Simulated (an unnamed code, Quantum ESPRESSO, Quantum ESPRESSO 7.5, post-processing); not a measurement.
## 3 layers of graphene between Cu(111) leads, 3.2 Å off each face: ballistic transmission

How well does the junction conduct in the ballistic limit? It is: 3 layers of graphene between Cu(111) leads, 3.2 Å off each face.

Method: plane-wave DFT, PBE, GBRV ultrasoft pseudopotentials (cross-check by the unnamed code with PAW datasets), in Quantum ESPRESSO 7.5.

Report form: the programs' logs are mostly left out.

**1. The structure**

The cell holds 19 atoms: 13 Cu and 6 C. Its edges and angles: a = 2.574 Å, b = 2.574 Å, c = 38.279 Å, α = 90.0°, β = 90.0°, γ = 60.0°. It derives from C. Regions: left lead, 6 atoms (6 Cu); channel, 7 atoms (6 C and 1 Cu); right lead, 6 atoms (6 Cu). The structure is stacked along c, and the current runs across the ab planes.

**2. SCF with pw.x**

One periodic cell holds a stretch of lead, the junction and more lead; the atoms stay as built.

Contents of scf.in:

```
&control
  prefix = 'scf'
  outdir = './out'
  pseudo_dir = './pseudo'
  calculation = 'scf'
  tprnfor = .true.
/
&system
  ibrav = 0
  nat = 19
  ntyp = 2
  ecutwfc = 40
  ecutrho = 200
  occupations = 'smearing'
  smearing = 'mv'
  degauss = 0.01
/
&electrons
  conv_thr = 1e-07
  mixing_beta = 0.25
  electron_maxstep = 120
  mixing_mode = 'local-TF'
/
ATOMIC_SPECIES
  Cu  63.5460  cu_pbe_v1.2.uspp.F.UPF
  C   12.0110  c_pbe_v1.2.uspp.F.UPF
CELL_PARAMETERS angstrom
  2.57386868351903 0.00000000000000 0.00000000000000
  1.28693434175952 2.22903566593269 0.00000000000000
  0.00000000000000 0.00000000000000 38.27865975820286
ATOMIC_POSITIONS crystal
  Cu  0.000000000000 0.000000000000 0.000000000000
  Cu  0.333333333000 0.333333333000 0.054901477563
  Cu  0.666666667000 0.666666667000 0.109802955126
  Cu  0.000000000000 0.000000000000 0.164704432688
  Cu  0.333333333000 0.333333333000 0.219605910251
  Cu  0.666666667000 0.666666667000 0.274507387814
  C   0.666666667000 0.666666667000 0.358104881044
  C   0.000000000000 0.000000000000 0.358104881044
  C   0.333333333000 0.333333333000 0.445098522437
  C   0.666666667000 0.666666667000 0.445098522437
  C   0.666666667000 0.666666667000 0.532092163830
  C   0.000000000000 0.000000000000 0.532092163830
  Cu  0.666666667000 0.666666667000 0.615689657060
  Cu  0.000000000000 0.000000000000 0.670591134623
  Cu  0.333333333000 0.333333333000 0.725492612186
  Cu  0.666666667000 0.666666667000 0.780394089749
  Cu  0.000000000000 0.000000000000 0.835295567312
  Cu  0.333333333000 0.333333333000 0.890197044874
  Cu  0.666666667000 0.666666667000 0.945098522437
K_POINTS automatic
  11 11 1 0 0 0
```

On the command line:

```sh
> OMP_NUM_THREADS=1 mpirun -n 4 pw.x -nk 4 -in scf.in > scf.out
```

Hardware: 4 MPI ranks of Arm Neoverse V2, shared host.

Read from the output:

| Quantity | Value |
| --- | --- |
| free energy | -72354.8644 eV |
| Fermi energy | 12.88 eV |

The run needed 44 iterations to bring the estimated error under 1e-07 Ry; the largest force on any atom, held or free, is 0.21 eV/Å.

**3. Transmission with pwcond.x**

prefixt takes both regions from one run: the lead from 0 to bdl, the scattering region from bdl to bds (units of alat). ikind = 1 puts the same lead on both sides. The program's T_tot counts both spins in a run without spin; the tables below give T per spin.

Contents of cond.in:

```
&inputcond
  outdir = './out'
  prefixt = 'scf'
  tran_file = 'cond.dat'
  bdl = 2.4494897430
  bds = 14.8720329072
  ikind = 1
  ewind = 4.0
  epsproj = 1e-05
  nz1 = 7
  energy0 = 0.4
  denergy = -0.4
/
14
  0.00000000 0.00000000 0.01000000
  0.00000000 0.10000000 0.06000000
  0.00000000 0.20000000 0.06000000
  0.00000000 0.30000000 0.06000000
  0.00000000 0.40000000 0.06000000
  0.00000000 0.50000000 0.03000000
  0.10000000 0.20000000 0.06000000
  0.10000000 0.30000000 0.12000000
  0.10000000 0.40000000 0.12000000
  0.10000000 0.50000000 0.12000000
  0.20000000 0.40000000 0.06000000
  0.20000000 0.50000000 0.12000000
  0.20000000 0.60000000 0.06000000
  0.30000000 0.60000000 0.06000000
3
```

On the command line:

```sh
> OMP_NUM_THREADS=1 mpirun -n 4 pwcond.x -in cond.in > cond.out
```

Hardware: 4 MPI ranks.

Read from the output:

```
lead channels at the Fermi level, one spin : 0.87
transmission at the Fermi level, one spin  : 5.40e-5
conductance                                : 5.40e-5 G₀
```

Per spin; mean over the k mesh across the current. The open channels, zone mean by energy, zero at the Fermi level:

| energy (eV) | open channels, zone mean |
| --- | --- |
| -0.400 | 0.75 |
| 0.000 | 0.87 |
| 0.400 | 0.81 |

Per spin; mean over the k mesh across the current. The transmission, zone mean by energy, zero at the Fermi level:

| energy (eV) | transmission, zone mean |
| --- | --- |
| -0.400 | 5.7e-5 |
| 0.000 | 5.4e-5 |
| 0.400 | 1.1e-4 |

At 0.000 eV; k in fractions of b1, b2. Transmission by k point:

| k1 | k2 | weight | t | channels |
| --- | --- | --- | --- | --- |
| 0 | 0 | 0.01 | 0 | 0 |
| 0 | 0.1 | 0.06 | 9.72e-5 | 1 |
| 0 | 0.2 | 0.06 | 1.49e-4 | 1 |
| 0 | 0.3 | 0.06 | 5.11e-5 | 1 |
| 0 | 0.4 | 0.06 | 2.40e-6 | 1 |
| 0 | 0.5 | 0.03 | 2.66e-4 | 1 |
| 0.1 | 0.2 | 0.06 | 2.08e-4 | 1 |
| 0.1 | 0.3 | 0.12 | 7.39e-5 | 1 |
| 0.1 | 0.4 | 0.12 | 2.76e-5 | 1 |
| 0.1 | 0.5 | 0.12 | 5.45e-6 | 1 |
| 0.2 | 0.4 | 0.06 | 4.03e-5 | 1 |
| 0.2 | 0.5 | 0.12 | 2.90e-6 | 1 |
| 0.2 | 0.6 | 0.06 | 0 | 0 |
| 0.3 | 0.6 | 0.06 | 0 | 0 |

At no point does T exceed the number of channels.

**4. Transmission with pwcond.x, with nz1 = 11**

How much does a setting matter? One run is repeated with a change.

cond.w.in, as its differences from the input of step 3:

```diff
@@ -3,3 +3,3 @@
   prefixt = 'scf'
-  tran_file = 'cond.dat'
+  tran_file = 'cond.w.dat'
   bdl = 2.4494897430
@@ -9,3 +9,3 @@
   epsproj = 1e-05
-  nz1 = 7
+  nz1 = 11
   energy0 = 0.4
```

On the command line:

```sh
> OMP_NUM_THREADS=1 mpirun -n 4 pwcond.x -in cond.w.in > cond.w.out
```

Hardware: 4 MPI ranks.

Beside the run it was changed from:

| quantity | this run | unchanged run | difference |
| --- | --- | --- | --- |
| transmission at the Fermi level, one spin | 5.37e-5 | 5.40e-5 | -2.6e-7 |
| lead channels at the Fermi level, one spin | 0.87 | 0.87 | 0 |

Over all energies T moves by up to 4.4e-7, at 0.4 eV.

The physical values in this table move by up to 0.47 %.

**5. Transmission with pwcond.x, with ikind = 2**

Another try, with an input changed as a hurried user might.

cond.bad.in, as its differences from the input of step 3:

```diff
@@ -3,6 +3,6 @@
   prefixt = 'scf'
-  tran_file = 'cond.dat'
+  tran_file = 'cond.bad.dat'
   bdl = 2.4494897430
   bds = 14.8720329072
-  ikind = 1
+  ikind = 2
   ewind = 4.0
```

On the command line:

```sh
> OMP_NUM_THREADS=1 mpirun -n 4 pwcond.x -in cond.bad.in > cond.bad.out
```

The input was rejected at the start.

The program's message: “Error in routine init_orbitals (1): Too big atomic spheres”

The change that led to it: inputcond.ikind = 2.

The message: “init_orbitals (1): Too big atomic spheres”. ikind = 2 asks for a second, right-hand lead, for which no boundary (bdr) or run was given; ikind = 1 fits one lead on both sides.

**6. Cross-check with the unnamed code**

As a check, the same structure is run in the unnamed code.

Level of this step: plane-wave DFT, PBE, unnamed-code PAW (unnamed code).

Contents of input.yaml:

```yaml
crystal:
  lattice:
    - [2.5738686835, 0.0, 0.0]
    - [1.2869343418, 2.2290356659, 0.0]
    - [0.0, 0.0, 38.2786597582]
  atoms:
    - { symbol: Cu, position: [0.0, 0.0, 0.0] }
    - { symbol: Cu, position: [0.333333333, 0.333333333, 0.0549014776] }
    - { symbol: Cu, position: [0.666666667, 0.666666667, 0.1098029551] }
    - { symbol: Cu, position: [0.0, 0.0, 0.1647044327] }
    - { symbol: Cu, position: [0.333333333, 0.333333333, 0.2196059103] }
    - { symbol: Cu, position: [0.666666667, 0.666666667, 0.2745073878] }
    - { symbol: C, position: [0.666666667, 0.666666667, 0.358104881] }
    - { symbol: C, position: [0.0, 0.0, 0.358104881] }
    - { symbol: C, position: [0.333333333, 0.333333333, 0.4450985224] }
    - { symbol: C, position: [0.666666667, 0.666666667, 0.4450985224] }
    - { symbol: C, position: [0.666666667, 0.666666667, 0.5320921638] }
    - { symbol: C, position: [0.0, 0.0, 0.5320921638] }
    - { symbol: Cu, position: [0.666666667, 0.666666667, 0.6156896571] }
    - { symbol: Cu, position: [0.0, 0.0, 0.6705911346] }
    - { symbol: Cu, position: [0.333333333, 0.333333333, 0.7254926122] }
    - { symbol: Cu, position: [0.666666667, 0.666666667, 0.7803940897] }
    - { symbol: Cu, position: [0.0, 0.0, 0.8352955673] }
    - { symbol: Cu, position: [0.333333333, 0.333333333, 0.8901970449] }
    - { symbol: Cu, position: [0.666666667, 0.666666667, 0.9450985224] }
kpoints:
  mp_grid: { grid: [11, 11, 1] }
hamiltonian:
  xc: pbe
scf:
  occupations: { method: fermi_dirac, width: 0.1 }
  convergence: { dr2_threshold: 1.0e-08 }
output:
  transmission: { leads: [[0, 3]], e_range: [-0.4, 0.4], de: 0.4, kmesh: [10, 10] }
  write_potential: true
  write_density: true
  volumetric_format: npy
```

On the command line:

```sh
> dft run input.yaml --threads 4 --pin off --max-ram 8192MiB --backend cpu --events-out ev --progress --plain --runs-dir out
```

The job ended after 25 s (4 threads; peak memory 1.2 GiB; 94 s of CPU time).

Read from the output:

- free energy: -87631.2453 eV
- energy at zero smearing: -87631.1796 eV
- smearing term TS: 0.1314 eV
- Fermi energy: 13.31 eV
- symmetry operations: 6
- transmission at the Fermi level, one spin: 5.51e-5
- step of the lead's Hamiltonian over a period: 14.7 meV

Per spin; mean over the k mesh across the current. Transmission, zone mean against energy, zero at the Fermi level:

| energy (eV) | transmission, zone mean |
| --- | --- |
| -0.400 | 5.5e-5 |
| 0.000 | 5.5e-5 |
| 0.400 | 9.4e-5 |

Per spin; mean over the k mesh across the current. The open channels, zone mean by energy, zero at the Fermi level:

| energy (eV) | open channels, zone mean |
| --- | --- |
| -0.400 | 0.75 |
| 0.000 | 0.87 |
| 0.400 | 0.81 |

The unnamed code finds T = 5.5e-5 against pwcond's 5.4e-5.

**7. All levels side by side**

All levels:

| step | T at the Fermi level (per spin) | conductance (G0) | r.m.s. T(E) from the first | CPU time of the step (s) | peak memory (GiB) |
| --- | --- | --- | --- | --- | --- |
| unnamed code | 5.51e-5 | - | 0 | 94.09 | 1.175 |
| pwcond | 5.40e-5 | 5.40e-5 | 1.16e-5 | - | - |
| pwcond, changed setting | 5.37e-5 | 5.37e-5 | 1.14e-5 | - | - |

Per spin; mean over the k mesh across the current. The transmission, zone mean by energy, zero at the Fermi level:

| energy (eV) | unnamed code | pwcond | pwcond, changed setting |
| --- | --- | --- | --- |
| -0.400 | 5.5e-5 | 5.7e-5 | 5.7e-5 |
| 0.000 | 5.5e-5 | 5.4e-5 | 5.4e-5 |
| 0.400 | 9.4e-5 | 1.1e-4 | 1.1e-4 |

**8. The arithmetic**

The Landauer sum over the mesh, Σ w T = 0.0600 × 0.000208 + 0.0600 × 0.000149 + 0.1200 × 7.39e-05 + … = 5.40e-5.

G = 5.4e-05 × 77.48 µS = 0.00418 µS a cell. Times the area of 5.737 Å², the resistance-area product is A/G = 13712 fΩ m², the leads' contact resistance included.

Free electrons at 1 an atom (3 atoms in 36.2 Å³) have k_F = 1.349 1/Å and offer A k_F²/4π = 0.83 channels per spin; the lead has 0.87 on this mesh.

**9. Summary of results**

| Property | Result |
| --- | --- |
| conductance from T at the Fermi level, a cell (G₀ = 2e²/h) | 5.4e-5 G₀ |
| conductance per area | 0.0729 S/μm² |
| lead channels per spin | 0.87 |
| the same conductance by the unnamed code | 5.5e-5 G₀ |

What this shows: The junction conducts 5.4e-5 G₀ a cell at the Fermi level (PBE, GBRV ultrasoft). At the Fermi level the junction passes 0.0062 % of what the leads offer, the tunnelling regime. At the Fermi level pwcond and the unnamed code differ by 2.1 %, a close match. Points with over 2.5 times the mean carry 54 % of T, so the mean leans on few points, and the mesh was not tested. Over -0.4 to 0.4 eV, T lies between 5.4e-5 and 1.1e-4 per spin. The geometry is as built, not relaxed, and the leads are short.

[Logs are printed without paths, hosts, clocks, repeated set-up lines and the standing remarks that a program may print on its own settings, such as how far it seeks lower states.]

[Hosts, paths, dates, database ids (printed as entryN), source tags and the programs' standing remarks are cut or masked in the printed files.]

[Maps of the electrostatic potential energy from the unnamed code leave out the sawtooth potential of an applied field or a dipole correction, so their vacuum need not be flat; planar profiles and work functions include it.]
